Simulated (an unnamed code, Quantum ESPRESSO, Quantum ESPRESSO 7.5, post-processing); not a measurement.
**1T-PbCl2, 1 layer in an electric field**

Wanted: polarisability and gap of 1T-PbCl2, 1 layer against a perpendicular field.

Program: Quantum ESPRESSO 7.5. Level of theory: plane-wave DFT, PBE, SG15 norm-conserving pseudopotentials (geometry and cross-check by the unnamed code with PAW datasets; geometry under PBE). Results are calculated unless marked as measured.

This is a report of a sequence of runs, with most program output left out.

## (1) Set-up

The cell holds 3 atoms: 2 Cl and 1 Pb. Its edges and angles: a = 3.375 Å, b = 3.375 Å, c = 19.894 Å, α = 90.0°, β = 90.0°, γ = 120.0°. It derives from PbCl2. Vacuum lies along c.

## (2) Relaxation with the unnamed code

The geometry comes first, from a plane-wave PAW code, so that the later runs on this slab share one structure.

The input, input.yaml:

```yaml
crystal:
  lattice:
    - [3.374642, 0.0, 0.0]
    - [-1.687321, 2.9225257007, 0.0]
    - [0.0, 0.0, 19.8943112875]
  atoms:
    - { symbol: Cl, position: [0.6666666667, 0.3333333333, 0.4272578164] }
    - { symbol: Pb, position: [0.0, 0.0, 0.5] }
    - { symbol: Cl, position: [0.3333333333, 0.6666666667, 0.5727421836] }
kpoints:
  mp_grid: { grid: [12, 12, 1] }
hamiltonian:
  xc: pbe
scf:
  occupations: { method: fermi_dirac, width: 0.05 }
  convergence: { dr2_threshold: 1.0e-08 }
efield:
  axis: 3
  dipole_correction: true
  ramp_position: 0.97
  ramp_width: 0.04
relax:
  f_tol: 0.01
  cell: { fix: [c, alpha, beta] }
output:
  write_potential: true
  write_density: true
  volumetric_format: npy
```

Run with:

```sh
$ dft run input.yaml --threads 4 --pin off --max-ram 8192MiB --backend cpu --events-out ev --progress --plain --runs-dir out
```

Run time: 26 s. Hardware: 4 threads of Arm Neoverse V2, shared host; peak memory 0.57 GiB.

The steps of the relaxation:

```csv
step,energy less that of the first step (eV),largest force component (eV/Å),pressure (GPa),volume (Å³)
1,0.0000,7.5035,19.58,196.21
2,-3.0280,3.8937,10.90,204.82
3,-4.6850,1.3151,4.65,224.80
4,-5.2394,0.4549,2.28,246.17
5,-5.5147,0.0603,0.98,268.18
6,-5.6390,0.0703,0.16,291.00
7,-5.6524,0.0602,-0.15,302.13
8,-5.6532,0.0298,-0.07,301.08
9,-5.6534,0.0001,-0.03,301.15
10*,-5.7395,0.0007,0.41,301.15
11,-5.7796,0.0032,0.20,315.32
12,-5.7959,0.0067,0.00,331.65
13*,-5.7965,0.0067,0.00,331.65
```

Relaxation steps marked * repeat the geometry before them on a plane-wave basis chosen anew for their cell, so energy and pressure can jump there.

Forces are held to the 6 operations that the run works with; a distortion that breaks them can't arise in this run.

```csv
cell as run,before,after,change
a (Å),3.375,4.387,+30.0 %
b (Å),3.375,4.387,+30.0 %
```

The atoms that moved most (Å, along periodic axes as changes of fractional coordinates times the final cell, across vacuum about the mean position):

```csv
atom,dx,dy,dz,length
Cl3,0.000,0.000,0.048,0.048
Cl1,0.000,0.000,-0.048,0.048
```

Final coordinates:

```xyz
3
Lattice="4.3874 0.0000 0.0000 -2.1937 3.7996 0.0000 0.0000 0.0000 19.8943" Properties=species:S:1:pos:R:3
Cl    2.1937    1.2665    8.4517
Pb    0.0000    0.0000    9.9471
Cl    0.0000    2.5331   11.4426
```

Numbers from this step:

* free energy: -14068.8471 eV
* Fermi energy: -2.880 eV
* gap by band count: 3.079 eV
* symmetry operations: 6
* dipole along the normal: 4.38e-6 e·Å
* vacuum level at the upper face over a Fermi level inside the gap: 5.765 eV
* vacuum level at the lower face over a Fermi level inside the gap: 5.765 eV

## (3) SCF with pw.x: no field

The zero-field run is the reference. tefield and dipfield are on already, so that all runs share k-points and boundary.

Level of this step: plane-wave DFT, PBE, SG15 norm-conserving pseudopotentials (Quantum ESPRESSO 7.5).

The input, f0.in:

```
&control
  prefix = 'f0'
  outdir = './out'
  pseudo_dir = './pseudo'
  calculation = 'scf'
  tprnfor = .true.
  tefield = .true.
  dipfield = .true.
/
&system
  ibrav = 0
  nat = 3
  ntyp = 2
  ecutwfc = 60
  ecutrho = 240
  occupations = 'smearing'
  smearing = 'fd'
  degauss = 0.004
  edir = 3
  emaxpos = 0.97
  eopreg = 0.04
  eamp = 0.0
/
&electrons
  conv_thr = 1e-09
  mixing_beta = 0.4
  electron_maxstep = 120
  mixing_mode = 'plain'
/
ATOMIC_SPECIES
  Cl  35.4500  Cl_ONCV_PBE-1.2.upf
  Pb  207.2000  Pb_ONCV_PBE-1.2.upf
CELL_PARAMETERS angstrom
  4.38743302942824 -0.00000000000000 0.00000000000000
  -2.19371651471412 3.79962846088777 0.00000000000000
  0.00000000000000 0.00000000000000 19.89431128750000
ATOMIC_POSITIONS crystal
  Cl  0.666666666667 0.333333333333 0.424829724431
  Pb  -0.000000000000 0.000000000000 0.499999393567
  Cl  0.333333333333 0.666666666667 0.575170882002
K_POINTS automatic
  12 12 1 0 0 0
```

Run with:

```sh
$ OMP_NUM_THREADS=1 mpirun -n 4 pw.x -nk 4 -in f0.in > f0.out
```

This step gave:

```
free energy                          : -2360.9395 eV
Fermi energy                         : -3.029 eV
dipole along the normal              : 2.08e-5 e·Å
valence top, on the run's zero       : -4.374 eV
conduction bottom, on the run's zero : -1.290 eV
gap by band count                    : 3.084 eV
```

The run needed 11 iterations to bring the estimated error under 1e-09 Ry.

## (4) Electrostatic potential

The vacuum level is read from the electrostatic potential (plot_num = 11), averaged over planes.

The input, f0.pot.in:

```
&inputpp
  prefix = 'f0'
  outdir = './out'
  filplot = 'f0.pot.dat'
  plot_num = 11
/
```

Run with:

```sh
$ OMP_NUM_THREADS=1 mpirun -n 4 pp.x -in f0.pot.in > f0.pot.out
```

This step gave:

| Item | Value |
| --- | --- |
| slope of the potential above | 1.41e-6 eV/Å |
| upper vacuum line continued to the top atoms, over the valence top | 7.373 eV |
| slope of the potential below | -9.92e-7 eV/Å |
| lower vacuum line continued to the bottom atoms, over the valence top | 7.373 eV |
| vacuum level at the upper face over the valence top of the mesh | 7.373 eV |
| vacuum level at the lower face over the valence top of the mesh | 7.373 eV |

The vacuum is flat to 0.1 meV/Å, so its level is well defined. Inside the slab the curve depends on the local part of the pseudopotentials; only the vacuum level has a meaning of its own.

## (5) Bands along a path: no field

A bands run reads the converged density and follows the path given under K_POINTS.

f0.bands.in, as its differences from the input of step 3:

```diff
@@ -1,7 +1,6 @@
 &control
-  prefix = 'f0'
+  prefix = 'f0.bands'
   outdir = './out'
   pseudo_dir = './pseudo'
-  calculation = 'scf'
-  tprnfor = .true.
+  calculation = 'bands'
   tefield = .true.
@@ -22,8 +21,9 @@
   eamp = 0.0
+  nbnd = 20
 /
 &electrons
-  conv_thr = 1e-09
+  conv_thr = 1e-07
   mixing_beta = 0.4
   electron_maxstep = 120
-  mixing_mode = 'plain'
+  mixing_mode = 'local-TF'
 /
@@ -40,3 +40,7 @@
   Cl  0.333333333333 0.666666666667 0.575170882002
-K_POINTS automatic
-  12 12 1 0 0 0
+K_POINTS crystal_b
+4
+  0.0000000000 0.0000000000 0.0000000000 14
+  0.5000000000 0.0000000000 0.0000000000 14
+  0.3333333333 0.3333333333 0.0000000000 14
+  0.0000000000 0.0000000000 0.0000000000 1
```

Run with:

```sh
$ cp -r out/f0.save out/f0.bands.save
$ cp out/f0.xml out/f0.bands.xml
$ OMP_NUM_THREADS=1 mpirun -n 4 pw.x -nk 4 -in f0.bands.in > f0.bands.out
```

Band numbers count within the set of bands kept for display. Electronic bands along the path, in eV, zero at the highest filled level of the SCF mesh; v1 is the highest filled band, c1 the lowest empty one:

```csv
point,v4,v3,v2,v1,c1,c2,c3,c4
Γ,-1.20,-1.20,-0.99,-0.59,3.08,4.85,4.85,6.77
halfway,-1.50,-1.09,-0.98,-0.23,3.83,4.78,5.26,7.51
M,-1.59,-1.09,-0.98,-0.30,3.99,5.58,5.60,7.96
halfway,-1.78,-1.10,-0.96,-0.13,4.42,5.39,5.50,8.24
K,-2.05,-1.02,-1.02,0.00,5.13,5.13,5.25,8.72
halfway,-1.46,-1.19,-0.94,-0.17,4.20,4.57,5.40,7.73
Γ,-1.20,-1.20,-0.99,-0.59,3.08,4.85,4.85,6.77
```

Along this path the valence top lies at K and the conduction bottom at Γ.

## (6) Self-consistent run: field 0.1 V/Å

eamp is the field in Hartree atomic units (1 a.u. = 51.42 V/Å). With dipfield on, it is the field in the vacuum beside an isolated sheet. The run starts from the density of the one before.

f1.in, as its differences from the input of step 3:

```diff
@@ -1,3 +1,3 @@
 &control
-  prefix = 'f0'
+  prefix = 'f1'
   outdir = './out'
@@ -21,3 +21,3 @@
   eopreg = 0.04
-  eamp = 0.0
+  eamp = 0.00194469
 /
@@ -28,2 +28,3 @@
   mixing_mode = 'plain'
+  startingpot = 'file'
 /
```

Run with:

```sh
$ cp -r out/f0.save out/f1.save
$ OMP_NUM_THREADS=1 mpirun -n 4 pw.x -nk 4 -in f1.in > f1.out
```

Numbers from this step:

* free energy: -2360.9413 eV
* Fermi energy: -3.022 eV
* dipole along the normal: 0.03639 e·Å
* valence top, on the run's zero: -4.358 eV
* conduction bottom, on the run's zero: -1.275 eV

The dipole goes from 0.0000 to 0.0364 e Å, 0.3637 e Å per V/Å.

## (7) Potential by pp.x

The input, f1.pot.in:

```
&inputpp
  prefix = 'f1'
  outdir = './out'
  filplot = 'f1.pot.dat'
  plot_num = 11
/
```

Run with:

```sh
$ OMP_NUM_THREADS=1 mpirun -n 4 pp.x -in f1.pot.in > f1.pot.out
```

Read from the output:

| Item | Value |
| --- | --- |
| slope of the potential above | 0.1000 eV/Å |
| upper vacuum line continued to the top atoms, over the valence top | 7.325 eV |
| slope of the potential below | 0.10000 eV/Å |
| lower vacuum line continued to the bottom atoms, over the valence top | 7.421 eV |

The slope in the vacuum is 0.100 eV/Å for an applied 0.10 V/Å, as it should be.

## (8) Ground state: field 0.2 V/Å

f2.in, as its differences from the input of step 6:

```diff
@@ -1,3 +1,3 @@
 &control
-  prefix = 'f1'
+  prefix = 'f2'
   outdir = './out'
@@ -21,3 +21,3 @@
   eopreg = 0.04
-  eamp = 0.00194469
+  eamp = 0.00388938
 /
```

Run with:

```sh
$ cp -r out/f0.save out/f2.save
$ OMP_NUM_THREADS=1 mpirun -n 4 pw.x -nk 4 -in f2.in > f2.out
```

Read from the output:

| Quantity | Value |
| --- | --- |
| free energy | -2360.9468 eV |
| Fermi energy | -3.033 eV |
| dipole along the normal | 0.07283 e·Å |
| valence top, on the run's zero | -4.343 eV |
| conduction bottom, on the run's zero | -1.260 eV |
| gap by band count | 3.083 eV |

The dipole goes from 0.0000 to 0.0728 e Å, 0.3640 e Å per V/Å.

## (9) Electrostatic potential

The input, f2.pot.in:

```
&inputpp
  prefix = 'f2'
  outdir = './out'
  filplot = 'f2.pot.dat'
  plot_num = 11
/
```

Run with:

```sh
$ OMP_NUM_THREADS=1 mpirun -n 4 pp.x -in f2.pot.in > f2.pot.out
```

This step gave:

* slope of the potential above: 0.2000 eV/Å
* upper vacuum line continued to the top atoms, over the valence top: 7.278 eV
* slope of the potential below: 0.2000 eV/Å
* lower vacuum line continued to the bottom atoms, over the valence top: 7.470 eV

The slope in the vacuum is 0.200 eV/Å for an applied 0.20 V/Å, as it should be.

## (10) Bands along a path: field 0.2 V/Å

f2.bands.in, as its differences from the input of step 5:

```diff
@@ -1,3 +1,3 @@
 &control
-  prefix = 'f0.bands'
+  prefix = 'f2.bands'
   outdir = './out'
@@ -20,3 +20,3 @@
   eopreg = 0.04
-  eamp = 0.0
+  eamp = 0.00388938
   nbnd = 20
```

Run with:

```sh
$ cp -r out/f2.save out/f2.bands.save
$ cp out/f2.xml out/f2.bands.xml
$ OMP_NUM_THREADS=1 mpirun -n 4 pw.x -nk 4 -in f2.bands.in > f2.bands.out
```

Band numbers count within the set of bands kept for display. Electronic bands along the path, in eV, zero at the highest filled level of the SCF mesh; v1 is the highest filled band, c1 the lowest empty one:

```csv
point,v4,v3,v2,v1,c1,c2,c3,c4
Γ,-1.18,-1.18,-1.00,-0.58,3.08,4.85,4.85,6.34
halfway,-1.50,-1.09,-0.98,-0.23,3.83,4.78,5.26,7.00
M,-1.60,-1.09,-0.97,-0.30,3.99,5.58,5.60,7.96
halfway,-1.79,-1.10,-0.96,-0.13,4.42,5.39,5.50,8.23
K,-2.05,-1.04,-0.99,0.00,5.13,5.13,5.25,8.67
halfway,-1.46,-1.18,-0.94,-0.17,4.20,4.57,5.40,7.21
Γ,-1.18,-1.18,-1.00,-0.58,3.08,4.85,4.85,6.34
```

Upper empty bands that drop with the field can be states of the vacuum, held by the sawtooth; they depend on the cell's width.

Along this path the valence top lies at K and the conduction bottom at Γ.

## (11) Ground state: field 0.4 V/Å

f3.in, as its differences from the input of step 8:

```diff
@@ -1,3 +1,3 @@
 &control
-  prefix = 'f2'
+  prefix = 'f3'
   outdir = './out'
@@ -21,3 +21,3 @@
   eopreg = 0.04
-  eamp = 0.00388938
+  eamp = 0.00777876
 /
```

Run with:

```sh
$ cp -r out/f0.save out/f3.save
$ OMP_NUM_THREADS=1 mpirun -n 4 pw.x -nk 4 -in f3.in > f3.out
```

Read from the output:

- free energy: -2360.9687 eV
- Fermi energy: -3.123 eV
- dipole along the normal: 0.1457 e·Å
- valence top, on the run's zero: -4.313 eV
- conduction bottom, on the run's zero: -1.235 eV
- gap by band count: 3.078 eV

The dipole goes from 0.0000 to 0.1457 e Å, 0.3642 e Å per V/Å.

## (12) Electrostatic potential

The input, f3.pot.in:

```
&inputpp
  prefix = 'f3'
  outdir = './out'
  filplot = 'f3.pot.dat'
  plot_num = 11
/
```

Run with:

```sh
$ OMP_NUM_THREADS=1 mpirun -n 4 pp.x -in f3.pot.in > f3.pot.out
```

This step gave:

| Quantity | Value |
| --- | --- |
| slope of the potential above | 0.4000 eV/Å |
| upper vacuum line continued to the top atoms, over the valence top | 7.184 eV |
| slope of the potential below | 0.4000 eV/Å |
| lower vacuum line continued to the bottom atoms, over the valence top | 7.569 eV |

The slope in the vacuum is 0.400 eV/Å for an applied 0.40 V/Å, as it should be.

Each curve counts from the valence top of its own run.

The potential energy (potential at 0 V/Å) oscillates, so the rows of the table below give means over windows of 1 Å about each position, cut where the curve ends. Its maxima inside the range that stand out by 2 % of the span (Å: eV): 9.3: 0.607, 10.6: 0.607. Its minima: 8.5: -7.67, 9.9: -0.804, 11.4: -7.67.

The runs together. Potential energy against z; means over each step:

```csv
z (Å),potential at 0 V/Å (eV),potential at 0.1 V/Å (eV),potential at 0.2 V/Å (eV),potential at 0.4 V/Å (eV)
0,7.37,6.68,5.99,4.61
1,7.37,6.68,5.98,4.59
2,7.37,6.78,6.18,4.99
3,7.37,6.88,6.38,5.39
4,7.37,6.98,6.58,5.79
5,7.37,7.08,6.78,6.19
6,7.36,7.16,6.96,6.57
7,7.02,6.91,6.81,6.60
8,0.128,0.0861,0.0440,-0.0408
9,-1.83,-1.85,-1.86,-1.89
10,-0.264,-0.263,-0.262,-0.263
11,-2.66,-2.65,-2.63,-2.60
12,1.59,1.63,1.68,1.77
13,7.12,7.24,7.35,7.58
14,7.36,7.57,7.78,8.20
15,7.37,7.68,7.99,8.61
16,7.37,7.78,8.19,9.01
17,7.37,7.88,8.39,9.41
18,7.37,7.98,8.59,9.81
19,7.37,8.04,8.70,10.0
```

## (13) Bands along a path: field 0.4 V/Å

f3.bands.in, as its differences from the input of step 10:

```diff
@@ -1,3 +1,3 @@
 &control
-  prefix = 'f2.bands'
+  prefix = 'f3.bands'
   outdir = './out'
@@ -20,3 +20,3 @@
   eopreg = 0.04
-  eamp = 0.00388938
+  eamp = 0.00777876
   nbnd = 20
```

Run with:

```sh
$ cp -r out/f3.save out/f3.bands.save
$ cp out/f3.xml out/f3.bands.xml
$ OMP_NUM_THREADS=1 mpirun -n 4 pw.x -nk 4 -in f3.bands.in > f3.bands.out
```

This step gave:

| Property | Result |
| --- | --- |
| conduction bottom, on the run's zero | -1.234 eV |

Band numbers count within the set of bands kept for display. The electronic bands at the labelled points (eV, zero at the highest filled level of the SCF mesh; v1 is the highest filled band, c1 the lowest empty one):

```csv
point,v4,v3,v2,v1,c1,c2,c3,c4
Γ,-1.16,-1.16,-1.03,-0.55,3.08,4.84,4.84,5.56
halfway,-1.50,-1.08,-0.98,-0.23,3.82,4.77,5.26,6.21
M,-1.61,-1.08,-0.97,-0.30,3.99,5.57,5.60,7.88
halfway,-1.79,-1.10,-0.95,-0.13,4.42,5.39,5.50,8.11
K,-2.06,-1.06,-0.97,0.00,5.13,5.13,5.25,8.49
halfway,-1.47,-1.18,-0.94,-0.17,4.19,4.56,5.40,6.43
Γ,-1.16,-1.16,-1.03,-0.55,3.08,4.84,4.84,5.56
```

Upper empty bands that drop with the field can be states of the vacuum, held by the sawtooth; they depend on the cell's width.

Along this path the valence top lies at K and the conduction bottom at Γ.

## (14) Density by pp.x

The density shows how far the electrons spill into the vacuum.

The input, f0.rho.in:

```
&inputpp
  prefix = 'f0'
  outdir = './out'
  filplot = 'f0.rho.dat'
  plot_num = 0
/
```

Run with:

```sh
$ OMP_NUM_THREADS=1 mpirun -n 4 pp.x -in f0.rho.in > f0.rho.out
```

Read from the output:

- electrons by integration: 28.00 e

Mean over planes. The valence density, planar mean by z:

```csv
z (Å),"valence density, planar mean (e/Å³)"
5.0,2.0e-5
5.5,1.0e-4
6.0,5.1e-4
6.5,0.00265
7.0,0.0141
7.5,0.0729
8.0,0.237
8.5,0.313
9.0,0.317
9.5,0.516
10.0,0.536
10.5,0.472
11.0,0.315
11.5,0.306
12.0,0.201
12.5,0.0522
13.0,0.00988
13.5,0.00187
14.0,3.6e-4
14.5,7.1e-5
15.0,1.4e-5
```

Valence density in the ca plane at fractional y = 0.000, with atoms of Pb within 0.2 Å of it. It is the smooth field of the valence electrons, not physical close to the nuclei.

Ten steps, logarithmic in the rise over the least value, from '0' (0.0 e/Å³) to '9' (3.2 e/Å³), each cell a mean:
```
00000000000000000001258989963100000000000000
00000000000000000001247999853100000000000000
00000000000000000011234677532110000000000000
00000000000000000012233333333221000000000000
00000000000000000123333222233321000000000000
00000000000000000123433222234332100000000000
00000000000000000123333222233321000000000000
00000000000000000122333333333321000000000000
00000000000000000011233455432211000000000000
00000000000000000001236898742100000000000000
00000000000000000001258999963100000000000000
00000000000000000001259958973100000000000000
```
Columns run along c (16.0 Å, from fractional 0.06 to 0.86 of the cell), rows up along a (4.4 Å). Atoms in or near the plane, at fractional coordinates: Pb at (0.50, 0.00).

The density integrates to 28.000 electrons, as the 28 of the input ask.

## (15) Density by pp.x

The input, f2.rho.in:

```
&inputpp
  prefix = 'f2'
  outdir = './out'
  filplot = 'f2.rho.dat'
  plot_num = 0
/
```

Run with:

```sh
$ OMP_NUM_THREADS=1 mpirun -n 4 pp.x -in f2.rho.in > f2.rho.out
```

## (16) Charge moved by a field of 0.2 V/Å

Numbers from this step:

```
largest charge moved across a plane : 9.41e-4 e/Å²
dipole step                         : -0.7904 eV
```

Planar mean against z:

```csv
z (Å),planar mean (e/Å³)
3,2.0e-8
4,2.9e-7
5,3.8e-6
6,4.3e-5
7,3.3e-4
8,4.4e-4
9,9.7e-5
10,3.4e-6
11,-1.5e-4
12,-5.2e-4
13,-2.7e-4
14,-3.0e-5
15,-2.4e-6
16,-1.5e-7
17,-8.9e-9
```

(Part 1 of 2 ends here.)

[Logs are printed without paths, hosts, clocks, repeated set-up lines and the standing remarks that a program may print on its own settings, such as how far it seeks lower states.]

[Hosts, paths, dates, database ids (printed as entryN), source tags and the programs' standing remarks are cut or masked in the printed files.]

[Maps of the electrostatic potential energy from the unnamed code leave out the sawtooth potential of an applied field or a dipole correction, so their vacuum need not be flat; planar profiles and work functions include it.]
